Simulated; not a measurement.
## Effective band structure of Zr8BrCl7 (Br on 12 % of the Cl sites, one arrangement)

How much of the parent's band structure survives the second element in Zr8BrCl7 (Br on 12 % of the Cl sites, one arrangement)?

Method: DFT, PBE, plane-wave PAW, default files, scalar-relativistic.

The structure was built from a prototype and need not be the compound's stable phase.

### Step 1. Starting point

The structure is trigonal, space group P3m1 (No. 156). Conventional cell: a = 6.721 Å, b = 6.721 Å, c = 9.621 Å, α = 90.00°, β = 90.00°, γ = 120.00°. Zr has 3 Cl at 2.65 Å nearest. Nearest to Zr lie 3 Cl at 2.65 Å. Zr has 2 Cl at 2.65 Å and 1 Br at 2.65 Å nearest. Br has 3 Zr at 2.65 Å nearest. Cl has 3 Zr at 2.65 Å nearest. It derives from ZrCl. How the cell was made: substitutional alloy; site: Cl; solute: Br; fraction 0.125; sites picked by the rule 'clustered', which a small cell need not show; lattice typed at the start. Farther neighbours and most contacts between anions are not listed.

### Step 2. Relaxation

Atoms near a foreign or missing neighbour move off the ideal sites, so they are relaxed first.

input.yaml

```yaml
crystal:
  lattice:
    - [-3.360608062, -5.8207439078, 0.0]
    - [-6.7212161241, 0.0, 0.0]
    - [0.0, 0.0, -9.6207368662]
  atoms:
    - { symbol: Zr, position: [0.1666666667, 0.6666666667, 0.63112519] }
    - { symbol: Zr, position: [0.1666666667, 0.1666666667, 0.63112519] }
    - { symbol: Zr, position: [0.6666666666, 0.6666666667, 0.63112519] }
    - { symbol: Zr, position: [0.6666666666, 0.1666666667, 0.63112519] }
    - { symbol: Zr, position: [0.3333333334, 0.3333333333, 0.36887481] }
    - { symbol: Zr, position: [0.3333333334, 0.8333333333, 0.36887481] }
    - { symbol: Zr, position: [0.8333333334, 0.3333333333, 0.36887481] }
    - { symbol: Zr, position: [0.8333333334, 0.8333333333, 0.36887481] }
    - { symbol: Br, position: [0.1666666667, 0.6666666667, 0.1809483] }
    - { symbol: Cl, position: [0.1666666667, 0.1666666667, 0.1809483] }
    - { symbol: Cl, position: [0.6666666666, 0.6666666667, 0.1809483] }
    - { symbol: Cl, position: [0.6666666666, 0.1666666667, 0.1809483] }
    - { symbol: Cl, position: [0.3333333334, 0.3333333333, 0.8190517] }
    - { symbol: Cl, position: [0.3333333334, 0.8333333333, 0.8190517] }
    - { symbol: Cl, position: [0.8333333334, 0.3333333333, 0.8190517] }
    - { symbol: Cl, position: [0.8333333334, 0.8333333333, 0.8190517] }
kpoints:
  mp_grid: { grid: [6, 6, 4] }
scf:
  occupations: { method: fermi_dirac, width: 0.05 }
  n_extra_bands: 18
hamiltonian:
  xc: pbe
  pseudopotentials: { kind: paw }
output:
  forces: true
relax:
  f_tol: 0.04
  max_steps: 40
```

The run is started by

```bash
$ dft run input.yaml --threads 4 --pin off --max-ram 12288MiB --backend cpu --events-out ev --progress --plain --runs-dir out
```

Numbers of over 12 decimals in the logs are rounded to 6 here.

The log of the run:

```text
scf.n_extra_bands = 18 over 76 filled bands (N_el = 152.0): the run solves 94 bands
Engine: dft, x86_64-unknown-linux-gnu
Pseudopotentials: kind: paw
Pseudopotential: Zr, paw, valence charge 12, recommended cutoff 420 eV (normal), Zr.paw
Pseudopotential: Br, paw, valence charge 7, recommended cutoff 420 eV (normal), Br.paw
Pseudopotential: Cl, paw, valence charge 7, recommended cutoff 420 eV (normal), Cl.paw
Functional definition: PBE
  parameter kappa = 0.804
  parameter beta = 0.066725
  exchange = pbe_x(kappa = kappa, mu = beta*pi^2/3)
  correlation = pbe_c(beta = beta)
Crystal: 16 atoms, lattice volume = 376.387 Å³
Basis set: ecut = 420 eV, 7425 PW (Γ), exchange–correlation on 90×90×144 points (8 copies of the dense FFT grid, shifted against one another)
Bands: 94, of which v1, the nominal top of the filled ones, is band 76 counted from 1 (75 counted from 0)
Symmetry: 6 space group operations
Space group: P3m1 (ITA 156), of the structure as read, at distance tolerance 7.2e-5 Å
k-points: 24 of 144 (time reversal used)
Non-local potential: Zr, projectors of the file, l = 0: 3, l = 1: 2, l = 2: 2, l = 3: 2
Non-local potential: Br, projectors of the file, l = 0: 2, l = 1: 2, l = 2: 2
Non-local potential: Cl, projectors of the file, l = 0: 2, l = 1: 2, l = 2: 2
PAW form: soft (Blöchl's): semilocal exchange-correlation on the pseudo side does not see the compensation charge
PAW one-centre angular grid: Zr, 590 points (default); XC on 64 Gauss nodes
PAW one-centre angular grid: Br, 110 points (default); XC on 64 Gauss nodes
PAW one-centre angular grid: Cl, 110 points (default); XC on 64 Gauss nodes
Initial density: superposition of atomic densities (neutral atoms: chi_scale 0, normalization atom), corrected by the library's trained network
Initial wavefunctions: pseudopotential atomic-orbital guess
Functional: x = pbe(κ = 0.804, μ = 0.219515), c = pbe(β = 0.066725)
SCF iter   1: F=—  HF=-43829.595571 eV  |F-HF|=—  |Δ(HF+E_count)|=         —  Δρ=3.59e-3  dr2=9.21e-2  ethr=1.77e-3  ⟨swp⟩=6.5  Hψ=9195  notcnv=0  defer=35
preconditioner: auto → LDOS  [metal: Δε(μ)=0.001 eV  Ē_g=8.022 eV  σ=0.050 eV  W_gap=0.01  n_scr=96 (ndim 8)  ℏωp=18.0 eV  f_vac=0.081  D(μ)=10.98/eV (n_scr^D=96)  β→1.0]
SCF iter   2: F=—  HF=-43829.609031 eV  |F-HF|=—  |Δ(HF+E_count)|=   1.35e-2  Δρ=2.23e-3  dr2=6.59e-2  ethr=6.06e-5  ⟨swp⟩=2.7  Hψ=3848  notcnv=0  defer=116
SCF iter   3: F=—  HF=-43829.596978 eV  |F-HF|=—  |Δ(HF+E_count)|=   1.21e-2  Δρ=8.17e-4  dr2=6.85e-3  ethr=4.34e-5  ⟨swp⟩=2.0  Hψ=3162  notcnv=0  defer=116
SCF iter   4: F=—  HF=-43829.595896 eV  |F-HF|=—  |Δ(HF+E_count)|=   1.08e-3  Δρ=1.99e-4  dr2=2.81e-4  ethr=4.51e-6  ⟨swp⟩=2.0  Hψ=2930  notcnv=0  defer=114
iter 5 did not close the SCF: its close was put off for the readings that it lacked (scf_convergence_deferred on its scf_iter line)
SCF iter   5: F=-43829.595908 eV  HF=-43829.595910 eV  |F-HF|=1.73e-6  |Δ(HF+E_count)|=   1.43e-5  Δρ=5.97e-5  dr2=1.51e-5  ethr=1.85e-7  ⟨swp⟩=2.0  Hψ=3157  notcnv=0  defer=114
SCF iter   6: F=-43829.595914 eV  HF=-43829.595914 eV  |F-HF|=4.33e-8  |Δ(HF+E_count)|=   3.59e-6  Δρ=1.60e-5  dr2=9.50e-7  ethr=9.90e-9  ⟨swp⟩=2.0  Hψ=7365  notcnv=0
SCF 1 converged in 6 iterations: F = -43829.595914 eV  dr2 = 9.50e-7
  greatest PAW one-centre occupation: 0.996 electrons in one spin orbital (limit 2), on the Zr atom at site 7 (counted from 0), in its partial waves of l = 0
relax step   1: F+E_penalty+E_count = -43829.59591353 eV  Δ(F+E_penalty+E_count) = +0.000e0 eV  max|allowed force component| = 1.429e0 eV/Å  Δτ_max = 0.0000 Å  (6 SCF iters, dr2 threshold 4.00e-5 eV, accepted)
Initial density: handed on by an earlier stage of this run
Initial wavefunctions: those handed on with the density
iter 1 solved again at ethr=2.16e-3 eV; its pass at ethr=3.10e-3 eV (dr2=3.28e0 eV) is discarded
SCF iter   1: F=—  HF=-43829.082674 eV  |F-HF|=—  |Δ(HF+E_count)|=         —  Δρ=1.90e-2  dr2=3.30e0  ethr=2.16e-3  ⟨swp⟩=1.0  Hψ=9466  notcnv=0  defer=33
preconditioner: auto → LDOS  [metal: Δε(μ)=0.001 eV  Ē_g=7.674 eV  σ=0.050 eV  W_gap=0.01  n_scr=96 (ndim 8)  ℏωp=18.0 eV  f_vac=0.120  D(μ)=8.05/eV (n_scr^D=42)  β→1.0]
SCF iter   2: F=—  HF=-43828.911789 eV  |F-HF|=—  |Δ(HF+E_count)|=   1.71e-1  Δρ=1.68e-2  dr2=2.50e0  ethr=2.16e-3  ⟨swp⟩=3.1  Hψ=4766  notcnv=0  defer=33
SCF iter   3: F=—  HF=-43828.201139 eV  |F-HF|=—  |Δ(HF+E_count)|=   7.11e-1  Δρ=3.66e-3  dr2=1.32e-1  ethr=1.64e-3  ⟨swp⟩=3.0  Hψ=3924  notcnv=0  defer=84
SCF iter   4: F=—  HF=-43828.174512 eV  |F-HF|=—  |Δ(HF+E_count)|=   2.66e-2  Δρ=1.16e-3  dr2=9.56e-3  ethr=8.67e-5  ⟨swp⟩=2.6  Hψ=3555  notcnv=0  defer=84
SCF iter   5: F=—  HF=-43828.174054 eV  |F-HF|=—  |Δ(HF+E_count)|=   4.58e-4  Δρ=3.67e-4  dr2=4.52e-4  ethr=6.29e-6  ⟨swp⟩=2.0  Hψ=3269  notcnv=0  defer=84
SCF iter   6: F=—  HF=-43828.174285 eV  |F-HF|=—  |Δ(HF+E_count)|=   2.31e-4  Δρ=1.17e-4  dr2=6.63e-5  ethr=2.98e-7  ⟨swp⟩=2.2  Hψ=3650  notcnv=0  defer=84
SCF iter   7: F=-43828.174293 eV  HF=-43828.174292 eV  |F-HF|=4.40e-7  |Δ(HF+E_count)|=   7.36e-6  Δρ=3.10e-5  dr2=3.33e-6  ethr=4.36e-8  ⟨swp⟩=4.8  Hψ=6818  notcnv=0
SCF 2 converged in 7 iterations: F = -43828.174293 eV  dr2 = 3.33e-6
  greatest PAW one-centre occupation: 0.996 electrons in one spin orbital (limit 2), on the Zr atom at site 5 (counted from 0), in its partial waves of l = 0
relax step   2: F+E_penalty+E_count = -43828.17429257 eV  Δ(F+E_penalty+E_count) = +1.422e0 eV  max|allowed force component| = 2.844e0 eV/Å  Δτ_max = 0.1934 Å  (7 SCF iters, dr2 threshold 1.00e-4 eV, rejected (line search))
iter 1 solved again at ethr=1.99e-3 eV; its pass at ethr=3.10e-3 eV (dr2=3.02e0 eV) is discarded
SCF iter   1: F=—  HF=-43830.532003 eV  |F-HF|=—  |Δ(HF+E_count)|=         —  Δρ=1.80e-2  dr2=3.05e0  ethr=1.99e-3  ⟨swp⟩=1.0  Hψ=8764  notcnv=0  defer=27
preconditioner: auto → LDOS  [metal: Δε(μ)=0.017 eV  Ē_g=8.041 eV  σ=0.050 eV  W_gap=0.09  n_scr=96 (ndim 8)  ℏωp=18.0 eV  f_vac=0.070  D(μ)=10.50/eV (n_scr^D=72)  β→1.0]
SCF iter   2: F=—  HF=-43830.511584 eV  |F-HF|=—  |Δ(HF+E_count)|=   2.04e-2  Δρ=1.71e-2  dr2=2.82e0  ethr=1.99e-3  ⟨swp⟩=3.0  Hψ=4369  notcnv=0  defer=27
SCF iter   3: F=—  HF=-43829.716025 eV  |F-HF|=—  |Δ(HF+E_count)|=   7.96e-1  Δρ=2.56e-3  dr2=3.26e-2  ethr=1.86e-3  ⟨swp⟩=2.9  Hψ=3904  notcnv=0  defer=89
SCF iter   4: F=—  HF=-43829.713913 eV  |F-HF|=—  |Δ(HF+E_count)|=   2.11e-3  Δρ=9.98e-4  dr2=6.60e-3  ethr=2.14e-5  ⟨swp⟩=2.0  Hψ=3676  notcnv=0  defer=89
SCF iter   5: F=—  HF=-43829.714018 eV  |F-HF|=—  |Δ(HF+E_count)|=   1.05e-4  Δρ=2.88e-4  dr2=3.97e-4  ethr=4.34e-6  ⟨swp⟩=2.0  Hψ=2784  notcnv=0  defer=89
SCF iter   6: F=—  HF=-43829.714114 eV  |F-HF|=—  |Δ(HF+E_count)|=   9.68e-5  Δρ=5.96e-5  dr2=2.14e-5  ethr=2.61e-7  ⟨swp⟩=2.0  Hψ=3063  notcnv=0  defer=89
SCF iter   7: F=—  HF=-43829.714020 eV  |F-HF|=—  |Δ(HF+E_count)|=   9.46e-5  Δρ=2.09e-5  dr2=1.98e-6  ethr=1.41e-8  ⟨swp⟩=2.0  Hψ=3202  notcnv=0  defer=89
SCF iter   8: F=—  HF=-43829.714020 eV  |F-HF|=—  |Δ(HF+E_count)|=   1.82e-7  Δρ=7.07e-6  dr2=2.81e-7  ethr=1.31e-9  ⟨swp⟩=2.0  Hψ=3239  notcnv=0  defer=89
SCF iter   9: F=-43829.714020 eV  HF=-43829.714020 eV  |F-HF|=3.45e-9  |Δ(HF+E_count)|=   1.95e-8  Δρ=2.14e-6  dr2=1.61e-8  ethr=6.58e-11  ⟨swp⟩=4.0  Hψ=6922  notcnv=0
SCF 3 converged in 9 iterations: F = -43829.714020 eV  dr2 = 1.61e-8
relax step   3: F+E_penalty+E_count = -43829.71401999 eV  Δ(F+E_penalty+E_count) = -1.181e-1 eV  max|allowed force component| = 2.763e-1 eV/Å  Δτ_max = 0.0942 Å  (9 SCF iters, accepted)
[...]
relax step   4: F+E_penalty+E_count = -43829.72424891 eV  Δ(F+E_penalty+E_count) = -1.023e-2 eV  max|allowed force component| = 7.321e-2 eV/Å  Δτ_max = 0.0708 Å  (6 SCF iters, dr2 threshold 4.77e-6 eV, accepted)
SCF iter   1: F=—  HF=-43829.729696 eV  |F-HF|=—  |Δ(HF+E_count)|=         —  Δρ=1.03e-3  dr2=1.25e-2  ethr=5.89e-5  ⟨swp⟩=2.1  Hψ=3988  notcnv=0  defer=109
preconditioner: auto → LDOS  [metal: Δε(μ)=0.003 eV  Ē_g=7.952 eV  σ=0.050 eV  W_gap=0.01  n_scr=96 (ndim 8)  ℏωp=18.0 eV  f_vac=0.079  D(μ)=10.80/eV (n_scr^D=84)  β→1.0]
SCF iter   2: F=—  HF=-43829.728213 eV  |F-HF|=—  |Δ(HF+E_count)|=   1.48e-3  Δρ=7.69e-4  dr2=4.99e-3  ethr=8.21e-6  ⟨swp⟩=2.0  Hψ=3852  notcnv=0  defer=109
SCF iter   3: F=—  HF=-43829.727007 eV  |F-HF|=—  |Δ(HF+E_count)|=   1.21e-3  Δρ=1.42e-4  dr2=1.54e-4  ethr=3.28e-6  ⟨swp⟩=2.0  Hψ=3699  notcnv=0  defer=109
SCF iter   4: F=—  HF=-43829.726992 eV  |F-HF|=—  |Δ(HF+E_count)|=   1.47e-5  Δρ=3.85e-5  dr2=9.55e-6  ethr=1.01e-7  ⟨swp⟩=2.0  Hψ=3356  notcnv=0  defer=109
SCF iter   5: F=—  HF=-43829.726884 eV  |F-HF|=—  |Δ(HF+E_count)|=   1.08e-4  Δρ=1.24e-5  dr2=8.04e-7  ethr=6.28e-9  ⟨swp⟩=2.0  Hψ=3043  notcnv=0  defer=109
SCF iter   6: F=-43829.726884 eV  HF=-43829.726884 eV  |F-HF|=1.95e-8  |Δ(HF+E_count)|=   2.58e-8  Δρ=3.53e-6  dr2=5.78e-8  ethr=6.58e-11  ⟨swp⟩=5.0  Hψ=8201  notcnv=0
SCF 5 converged in 6 iterations: F = -43829.726884 eV  dr2 = 5.78e-8
relax step   5: F+E_penalty+E_count = -43829.72688378 eV  Δ(F+E_penalty+E_count) = -2.635e-3 eV  max|allowed force component| = 4.801e-3 eV/Å  Δτ_max = 0.0138 Å  (6 SCF iters, accepted)
SCF converged after 6 iterations
Free energy (F): -43829.726884 eV
Harris-Foulkes:  -43829.726884 eV  (|F-HF|=1.95e-8)
Internal energy: -43829.642914 eV  (E = F + TS)
E sigma→0 (E₀):  -43829.684899 eV
Entropy (-TS):   -0.083970 eV (-5.248 meV/atom)
Fermi energy:    9.616675 eV
--- Per-component energies (eV) ---
  E_band       = -1172.275849
  E_kinetic    = 3925.797374
  E_local      = -10569.883950  (includes V_loc(G=0)·N_el)
  E_nonlocal   = 908.310108
  E_hartree    = 3840.994658
  E_xc         = -2309.076125
  E_vxc        = -2487.398090  (∫ρ·V_xc dr)
  E_paw        = -30492.734232  (= ΣΔE_a)
  E_vpaw       = -631.094862  (= ΣTr[D̂ρ^β])
  E_aug_tail   = 0.000823  (compensation charges beyond the density's cutoff)
  E_ewald      = -9133.051571
  E_smearing   = -0.083970  (= −TS)
  E_closure    = -0.000000  (closes the sum)
  Σ components = -43829.726884   (vs F -43829.726884, Δ=0.00e0)
--- Forces (eV/Å), atoms counted from 1 ---
  atom   1  Zr     0.00000000     0.00000000     0.00432854
  atom   2  Zr    -0.00000000     0.00085873    -0.00006822
  atom   3  Zr     0.00074368    -0.00042936    -0.00006822
  atom   4  Zr    -0.00074368    -0.00042936    -0.00006822
  atom   5  Zr    -0.00232059     0.00133979    -0.00473623
  atom   6  Zr     0.00232059     0.00133979    -0.00473623
  atom   7  Zr    -0.00000000    -0.00000000    -0.00178476
  atom   8  Zr     0.00000000    -0.00267958    -0.00473623
  atom   9  Br    -0.00000000    -0.00000000     0.00103474
  atom  10  Cl     0.00000000    -0.00480123     0.00364754
  atom  11  Cl    -0.00415798     0.00240061     0.00364754
  atom  12  Cl     0.00415798     0.00240061     0.00364754
  atom  13  Cl     0.00164364    -0.00094895     0.00003934
  atom  14  Cl    -0.00164364    -0.00094895     0.00003934
  atom  15  Cl     0.00000000     0.00000000     0.00003736
  atom  16  Cl    -0.00000000     0.00189791     0.00003934
  max |Σ_I F_I| component: 2.63e-4 eV/Å
--- Relaxed structure (5 steps of the walk, 4 accepted, 0 SCFs on fresh bases) ---
  F+E_penalty+E_count = -43829.72688378 eV   max|allowed force component| = 4.801e-3 eV/Å
  atoms:
    - { symbol: Zr, position: [0.166667, 0.666667, 0.630537] }
    - { symbol: Zr, position: [0.166686, 0.166657, 0.631379] }
    - { symbol: Zr, position: [0.666657, 0.666686, 0.631379] }
    - { symbol: Zr, position: [0.666657, 0.166657, 0.631379] }
    - { symbol: Zr, position: [0.333964, 0.332072, 0.370865] }
    - { symbol: Zr, position: [0.333964, 0.833964, 0.370865] }
    - { symbol: Zr, position: [0.833333, 0.333333, 0.371434] }
    - { symbol: Zr, position: [0.832072, 0.833964, 0.370865] }
    - { symbol: Br, position: [0.166667, 0.666667, 0.165234] }
    - { symbol: Cl, position: [0.166515, 0.166742, 0.185390] }
    - { symbol: Cl, position: [0.666742, 0.666515, 0.185390] }
    - { symbol: Cl, position: [0.666742, 0.166742, 0.185390] }
    - { symbol: Cl, position: [0.333255, 0.333490, 0.817324] }
    - { symbol: Cl, position: [0.333255, 0.833255, 0.817324] }
    - { symbol: Cl, position: [0.833333, 0.333333, 0.817918] }
    - { symbol: Cl, position: [0.833490, 0.833255, 0.817324] }
```

The job ended after 3.6 min (4 threads of Intel Xeon at 2.50GHz (Skylake/Cascade Lake), shared host; peak memory 1.4 GiB; 7.7 min of CPU time).

The steps of the relaxation:

```csv
step,energy less that of the first step (eV),largest force component (eV/Å)
1,0.0000,1.4289
2,1.4216,2.8442
3,-0.1181,0.2763
4,-0.1283,0.0732
5,-0.1310,0.0048
```

Relaxation step 2 was tried and not accepted.

The run keeps the 6 symmetry operations that it works with, so distortions that break them were not tested.

The atoms that moved most (Å):

```csv
atom,dx,dy,dz,length
Br9,0.000,0.000,0.151,0.151
Cl12,-0.001,0.000,-0.043,0.043
Cl11,0.001,0.000,-0.043,0.043
Cl10,0.000,0.001,-0.043,0.043
Zr7,0.000,0.000,-0.025,0.025
Zr8,0.000,0.007,-0.019,0.021
Zr6,-0.006,-0.004,-0.019,0.021
Zr5,0.006,-0.004,-0.019,0.021
```

This step gave:

| Quantity | Value |
| --- | --- |
| free energy | -43829.7269 eV |
| energy at zero smearing | -43829.6849 eV |
| smearing term TS | 0.08397 eV |
| Fermi energy | 9.617 eV |
| symmetry operations | 6 |

The relaxation ends 8.2 meV an atom lower, with a largest force component of 0.0048 eV/Å.

(Continued in part 2 of 3.)

[Logs are printed without paths, hosts, clocks, repeated set-up lines and the standing remarks that a program may print on its own settings, such as how far it seeks lower states.]

[Hosts, paths, dates, database ids (printed as entryN), source tags and the programs' standing remarks are cut or masked in the printed files.]

[Maps of the electrostatic potential energy from the program leave out the sawtooth potential of an applied field or a dipole correction, so their vacuum need not be flat; work functions include it.]
